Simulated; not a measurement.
# 1T-IrSe2 monolayer in a perpendicular field

Aim: how the 1T-IrSe2 monolayer screens a field along its normal, and what the field does to its bands. A positive field points along +c.

Method: plane-wave DFT, PBE-D3(BJ), built-in PAW.

Report form: the programs' logs are mostly left out.

### 1. The structure

The cell holds 3 atoms: 2 Se and 1 Ir. Its edges and angles: a = 3.560 Å, b = 3.560 Å, c = 36.607 Å, α = 90.0°, β = 90.0°, γ = 120.0°. Vacuum lies along c.

### 2. Relaxation

The starting cell is a guess, so the in-plane lattice and the atoms are relaxed first, with the slab cut off from its images along the normal.

The input, input.yaml:

```yaml
crystal:
  lattice:
    - [3.560207, 0.0, 0.0]
    - [-1.7801035, 3.0832297047, 0.0]
    - [0.0, 0.0, 36.6072024301]
  atoms:
    - { symbol: Se, position: [0.6666666667, 0.3333333333, 0.4616577853] }
    - { symbol: Ir, position: [0.0, 0.0, 0.5], spin: 1.0 }
    - { symbol: Se, position: [0.3333333333, 0.6666666667, 0.5383422147] }
  periodic: [true, true, false]
magnetization:
  spin_polarized: true
kpoints:
  mp_grid: { grid: [12, 12, 1] }
hamiltonian:
  xc: pbe
  dispersion: d3bj
scf:
  occupations: { method: fermi_dirac, width: 0.05 }
  convergence: { dr2_threshold: 1.0e-09 }
relax:
  f_tol: 0.004
  max_steps: 90
  cell: {}
output:
  write_potential: true
  write_density: true
  volumetric_format: npy
```

Run with:

```bash
> dft run input.yaml --threads 2 --pin off --max-ram 3072MiB --backend cpu --events-out ev --progress --plain --runs-dir out
```

It took 2.1 min on 2 threads of Arm Neoverse V1, shared host; peak memory 0.9 GiB; 4.2 min of CPU time.

Step by step:

| step | energy less that of the first step (eV) | largest force component (eV/Å) | volume (Å³) |
| --- | --- | --- | --- |
| 1 | 0.0000 | 0.0916 | 401.83 |
| 2 | -0.0413 | 0.0132 | 418.20 |
| 3 | -0.0448 | 0.0828 | 426.69 |
| 4 | -0.0453 | 0.0450 | 426.27 |
| 5 | -0.0456 | 0.0010 | 425.76 |
| 6* | -0.0461 | 0.0009 | 425.76 |

Relaxation steps marked * repeat the geometry before them on a plane-wave basis chosen anew for their cell, so energy and pressure can jump there.

Forces are held to the 12 operations that the run works with; a distortion that breaks them can't arise in this run.

| cell as run | before | after | change |
| --- | --- | --- | --- |
| a (Å) | 3.560 | 3.665 | +2.9 % |
| b (Å) | 3.560 | 3.665 | +2.9 % |

The atoms that moved most (Å, along periodic axes as changes of fractional coordinates times the final cell, across vacuum about the mean position):

| atom | dx | dy | dz | length |
| --- | --- | --- | --- | --- |
| Se3 | 0.000 | 0.000 | -0.078 | 0.078 |
| Se1 | 0.000 | 0.000 | 0.078 | 0.078 |

The relaxed structure:

```xyz
3
Lattice="3.6647 0.0000 0.0000 -1.8323 3.1737 0.0000 0.0000 0.0000 36.6072" Properties=species:S:1:pos:R:3
Se    1.8323    1.0579   16.9781
Ir    0.0000    0.0000   18.3036
Se    0.0000    2.1158   19.6291
```

Numbers from this step:

```
energy at zero smearing : -22874.8650 eV
```

The lattice constant a goes from 3.560 to 3.665 Å.

### 3. Single point, field 0

A sawtooth potential applies the field, turning back in the middle of the vacuum. With the dipole correction the typed value is the field outside the slab. The induced dipole is small, so the SCF threshold is tight.

The cell differs from the one that the last finished run ended in (c 36.607 → 20.651 Å).

The input, input.yaml:

```yaml
crystal:
  lattice:
    - [3.6646578339, 0.0, 0.0]
    - [-1.832328917, 3.1736867804, 0.0]
    - [0.0, 0.0, 20.6509038273]
  atoms:
    - { symbol: Se, position: [0.6666666667, 0.3333333333, 0.4358162759] }
    - { symbol: Ir, position: [0.0, 0.0, 0.5] }
    - { symbol: Se, position: [0.3333333333, 0.6666666667, 0.5641837241] }
kpoints:
  mp_grid: { grid: [18, 18, 1] }
  band_path:
    path: [[0, 0, 0], [0.5, 0, 0], [0.33333333, 0.33333333, 0], [0, 0, 0]]
    npoints: 16
hamiltonian:
  xc: pbe
  dispersion: d3bj
scf:
  occupations: { method: fermi_dirac, width: 0.02585 }
  convergence: { dr2_threshold: 1.0e-10 }
efield:
  axis: 3
  dipole_correction: true
  ramp_position: 0.97
  ramp_width: 0.06
  amplitude: 0
output:
  dos: { projected: true, e_range: [-6, 5] }
  write_potential: true
  write_density: true
  volumetric_format: npy
  elf: true
```

It took 24 s on 2 threads; peak memory 0.61 GiB; 47 s of CPU time.

Numbers from this step:

```yaml
energy_at_zero_smearing: -22874.8616 eV
work_function_upper_face: 5.294 eV
dipole_along_the_normal: -1.38e-6 e·Å
```

Running mean over a fixed 2.7 Å (it still follows the layers) of the planar mean; the ramp of the sawtooth is left out. The electron's electrostatic potential energy less the Fermi level by z:

z (Å), electron's electrostatic potential energy less the Fermi level (eV) and a bar from the least value:
```
      3.0       5.29 ##############################
      3.5       5.29 ##############################
      4.0       5.29 ##############################
      4.5       5.29 ##############################
      5.0       5.29 ##############################
      5.5       5.28 ##############################
      6.0       5.25 ##############################
      6.5       5.10 ##############################
      7.0       4.44 ############################
      7.5       3.07 #########################
      8.0       1.39 #####################
      8.5      -0.94 ################
      9.0      -3.91 #########
      9.5      -6.54 ###
     10.0      -7.65 
     10.5      -7.74 
     11.0      -7.06 ##
     11.5      -4.81 #######
     12.0      -1.80 ##############
     12.5       0.78 ####################
     13.0       2.60 ########################
     13.5       4.08 ###########################
     14.0       4.99 #############################
     14.5       5.22 ##############################
     15.0       5.28 ##############################
     15.5       5.29 ##############################
     16.0       5.29 ##############################
     16.5       5.29 ##############################
     17.0       5.29 ##############################
     17.5       5.29 ##############################
```

The density of states has structure finer than the step of the table below, so its rows give means over 0.25 eV, whole bins alone (the curve runs from -6 to 1.99 eV). Peaks (eV: height): -4.920: 9.72, -4.730: 6.67, -3.680: 5.65, -1.530: 6.15, -1.260: 5.88, 0.010: 11.9, 0.090: 8.43.

Density of states against energy, zero at the Fermi level; means over each step:

energy (eV), density of states (states/eV a cell) and a bar:
```
    -5.75        1.4 #######
    -5.50        1.3 #######
    -5.25        1.4 #######
    -5.00        4.0 ####################
    -4.75        6.0 ##############################
    -4.50        3.7 ##################
    -4.25        3.2 ################
    -4.00        1.3 #######
    -3.75        3.7 ###################
    -3.50        3.3 #################
    -3.25        2.7 ##############
    -3.00        1.5 #######
    -2.75        1.8 #########
    -2.50        2.0 ##########
    -2.25        1.7 #########
    -2.00        1.5 ########
    -1.75        2.9 ###############
    -1.50        4.4 ######################
    -1.25        3.3 #################
    -1.00        2.9 ##############
    -0.75        3.3 ################
    -0.50        3.0 ###############
    -0.25        3.0 ###############
     0.00        5.8 #############################
     0.25        0.6 ###
     0.50        0.0 
     0.75        0.0 
     1.00        0.0 
     1.25        0.0 
     1.50        0.0 
     1.75        0.0
```

Projected DOS per atom over height of the atomic layer and energy from the Fermi level. Layers: Se Ir Se from below.

Values in states/eV, 22 rows by 3 columns, each cell a mean:
```
0.19 0.30 0.19
0.00 0.00 0.00
0.00 0.00 0.00
0.00 0.00 0.00
0.05 0.08 0.05
1.39 1.98 1.39
0.60 1.36 0.60
1.00 1.47 1.00
0.53 1.69 0.53
0.50 3.41 0.50
0.74 1.03 0.74
0.46 0.63 0.46
0.47 1.07 0.47
0.36 0.78 0.36
0.72 1.17 0.72
1.09 1.59 1.09
0.46 0.61 0.46
0.90 1.67 0.90
1.64 2.54 1.64
0.78 1.12 0.78
0.41 0.47 0.41
0.40 0.46 0.40
```
Columns: height of the atomic layer (Å) from 9 to 11.7; rows upwards: energy from the Fermi level (eV) from -5.96 to 1.96.

Electronic bands along the path, in eV, zero at the Fermi level:

| point | band 22 | band 23 | band 24 | band 25 | band 26 | band 27 | band 28 | band 29 |
| --- | --- | --- | --- | --- | --- | --- | --- | --- |
| Γ | -1.00 | -0.72 | -0.20 | -0.20 | 3.48 | 3.48 | 4.35 | 4.91 |
| halfway | -1.69 | -0.65 | -0.09 | 0.08 | 1.88 | 3.00 | 5.44 | 5.74 |
| M | -1.76 | -1.65 | -1.29 | -1.09 | 3.10 | 3.21 | 4.90 | 5.93 |
| halfway | -2.15 | -1.51 | -0.80 | -0.43 | 2.38 | 2.87 | 5.66 | 7.01 |
| K | -2.60 | -1.71 | -0.31 | -0.31 | 2.29 | 2.29 | 6.25 | 7.99 |
| halfway | -1.51 | -0.91 | -0.14 | 0.10 | 2.12 | 2.37 | 5.95 | 6.01 |
| Γ | -1.00 | -0.72 | -0.20 | -0.20 | 3.48 | 3.48 | 4.35 | 4.91 |

ELF in the ca plane at fractional y = 0.000, with atoms of Ir within 0.2 Å of it. It is the smooth field of the valence electrons, not physical close to the nuclei.

Ten even steps from '0' (0.00) to '9' (0.67), each cell a mean:
```
00000000000000000002348989843100000000000000
00000000000000000013444797444210000000000000
00000000000000001346664454466642100000000000
00000000000000014689986434689986310000000000
00000000000000125899986323789998521000000000
00000000000000025799986424689997420000000000
00000000000000012467875434578764210000000000
00000000000000000124554575455421000000000000
00000000000000000012346999643210000000000000
00000000000000000002359969953100000000000000
```
Columns run along c (16.0 Å, from fractional 0.08 to 0.86 of the cell), rows up along a (3.7 Å). Atoms in or near the plane, at fractional coordinates: Ir at (0.50, 0.00).

Electrostatic potential energy in the ca plane at fractional y = 0.000, with atoms of Ir within 0.2 Å of it. With pseudopotentials it is smooth inside the atoms' cores, unlike the true potential.

Ten even steps from '0' (-37 eV) to '9' (4 eV), each cell a mean:
```
99999999999999999999971000179999999999999999
99999999999999999999984001489999999999999999
99999999999999999999887656789999999999999999
99999999999999999998888888888899999999999999
99999999999999999998778999877899999999999999
99999999999999999998778999877899999999999999
99999999999999999999888778888999999999999999
99999999999999999999986323689999999999999999
99999999999999999999972000279999999999999999
99999999999999999999960000079999999999999999
```
Columns run along c (16.0 Å, from fractional 0.08 to 0.86 of the cell; values clipped at the 3rd and 97th percentile), rows up along a (3.7 Å). Atoms in or near the plane, at fractional coordinates: Ir at (0.50, 0.00).

Valence density in the ca plane at fractional y = 0.000, with atoms of Ir within 0.2 Å of it. It is the smooth field of the valence electrons, not physical close to the nuclei.

Ten steps, logarithmic in the rise over the least value, from '0' (0.0 e/Å³) to '9' (8.9 e/Å³), each cell a mean:
```
00000000000000000001247999742100000000000000
00000000000000000001235787532100000000000000
00000000000000000012233454332210000000000000
00000000000000000112333333333210000000000000
00000000000000000123333222333221000000000000
00000000000000000122333222333211000000000000
00000000000000000012233333332210000000000000
00000000000000000011234666432110000000000000
00000000000000000001236898632100000000000000
00000000000000000001247999742100000000000000
```
Columns run along c (16.0 Å, from fractional 0.08 to 0.86 of the cell), rows up along a (3.7 Å). Atoms in or near the plane, at fractional coordinates: Ir at (0.50, 0.00).

The work function of the upper face is 5.29 eV.

### 4. Atoms held, field 0.1 V/Å

Changes to input.yaml since step 3:

```diff
@@ -25,5 +25,4 @@
   ramp_width: 0.06
-  amplitude: 0
+  amplitude: 0.1
 output:
-  dos: { projected: true, e_range: [-6, 5] }
   write_potential: true
@@ -31,2 +30 @@
   volumetric_format: npy
-  elf: true
```

Run time: 25 s. Hardware: 2 threads; peak memory 0.59 GiB.

The dipole is 0.0324 e·Å.

### 5. Single point, field -0.1 V/Å

Changes to input.yaml since step 4:

```diff
@@ -25,3 +25,3 @@
   ramp_width: 0.06
-  amplitude: 0.1
+  amplitude: -0.1
 output:
```

The job ended after 25 s (2 threads; peak memory 0.59 GiB).

The dipole is -0.0324 e·Å.

### 6. Response, atoms held

This step: plane-wave DFT, PBE-D3(BJ), built-in PAW; response to a field along the normal, atoms held.

The dipoles give the slope, and the difference of two potentials shows where the field is screened.

This step gave:

```
equivalent conductor thickness p/(ε₀AE) : 5.034 Å
distance between the outer atoms        : 2.651 Å
```

The dipole of the cell by applied field:

| applied field (V/Å) | dipole of the cell (e·Å) |
| --- | --- |
| -0.1000 | -0.0324 |
| 0.0000 | -1.4e-6 |
| 0.1000 | 0.0324 |

Local field over the applied field, running mean. From the potentials at -0.1 and 0.1 V/Å; running mean over 2.5 Å. Table of local field over applied field by z:

z (Å), local field over applied field and a bar:
```
     4.02      0.999 ##############################
     4.45      0.998 ##############################
     4.88      0.996 ##############################
     5.31      0.989 ##############################
     5.74      0.975 #############################
     6.17      0.943 ############################
     6.60      0.878 ##########################
     7.03      0.767 #######################
     7.46      0.620 ##################
     7.89      0.469 ##############
     8.32      0.322 #########
     8.75      0.189 #####
     9.18      0.093 ##
     9.61      0.044 
    10.04      0.029 
    10.61      0.029 
    11.04      0.044 
    11.47      0.093 ##
    11.90      0.189 #####
    12.33      0.322 #########
    12.76      0.469 ##############
    13.19      0.620 ##################
    13.62      0.767 #######################
    14.05      0.878 ##########################
    14.48      0.943 ############################
    14.91      0.975 #############################
    15.34      0.989 ##############################
    15.78      0.996 ##############################
    16.21      0.998 ##############################
    16.64      0.999 ##############################
```

Electrons, planar mean, per unit field. Induced electron density against z:

| z (Å) | induced electron density (e/Å³ per V/Å) |
| --- | --- |
| 4.02 | 2.9e-6 |
| 4.45 | 7.5e-6 |
| 4.88 | 1.9e-5 |
| 5.31 | 4.8e-5 |
| 5.74 | 1.2e-4 |
| 6.17 | 2.8e-4 |
| 6.60 | 6.3e-4 |
| 7.03 | 0.00135 |
| 7.46 | 0.00260 |
| 7.89 | 0.00377 |
| 8.32 | 0.00272 |
| 8.75 | 3.6e-4 |
| 9.18 | 2.6e-4 |
| 9.61 | 6.9e-4 |
| 10.04 | -2.4e-4 |
| 10.61 | 2.4e-4 |
| 11.04 | -6.9e-4 |
| 11.47 | -2.6e-4 |
| 11.90 | -3.6e-4 |
| 12.33 | -0.00272 |
| 12.76 | -0.00377 |
| 13.19 | -0.00260 |
| 13.62 | -0.00135 |
| 14.05 | -6.3e-4 |
| 14.48 | -2.8e-4 |
| 14.91 | -1.2e-4 |
| 15.34 | -4.8e-5 |
| 15.78 | -1.9e-5 |
| 16.21 | -7.5e-6 |
| 16.64 | -2.9e-6 |

By hand: between -0.1 and 0.1 V/Å the dipole changes by 0.06471 e·Å, a slope of 0.3236 e·Å²/V. A perfect conductor of thickness t has p = ε₀AEt, so t = 180.95 × 0.3236 / 11.630 = 5.03 Å (e/ε₀ = 180.95 V·Å, A in Å²).

The induced dipole is that of a conductor 5.03 Å thick.

### 7. Summary of results

```yaml
gap_without_field: none
work_function_upper_face: 5.29 eV
equivalent_conductor_thickness_atoms_held: 5.03 Å
```

**Reading.** The induced dipole equals that of a perfect conductor 5.03 Å thick, while the outer atoms lie 2.65 Å apart. There is no gap over 0.03 eV, with or without the field. The first relaxation ran with spin and lost its moment, and the later runs have none; other magnetic states were not tried. Spin-orbit coupling is left out, which matters for the bands of elements this heavy.

[Logs are printed without paths, hosts, clocks, repeated set-up lines and the standing remarks that a program may print on its own settings, such as how far it seeks lower states.]

[Hosts, paths, dates, database ids (printed as entryN), source tags and the programs' standing remarks are cut or masked in the printed files.]

[Maps of the electrostatic potential energy from the program leave out the sawtooth potential of an applied field or a dipole correction, so their vacuum need not be flat; planar profiles and work functions include it.]

[The density of states shown here was stored with 400 of the rows of the run's finer table, so its peaks can read low, often by over a quarter, or be missed, and its means over a window can be off by a tenth or more.]
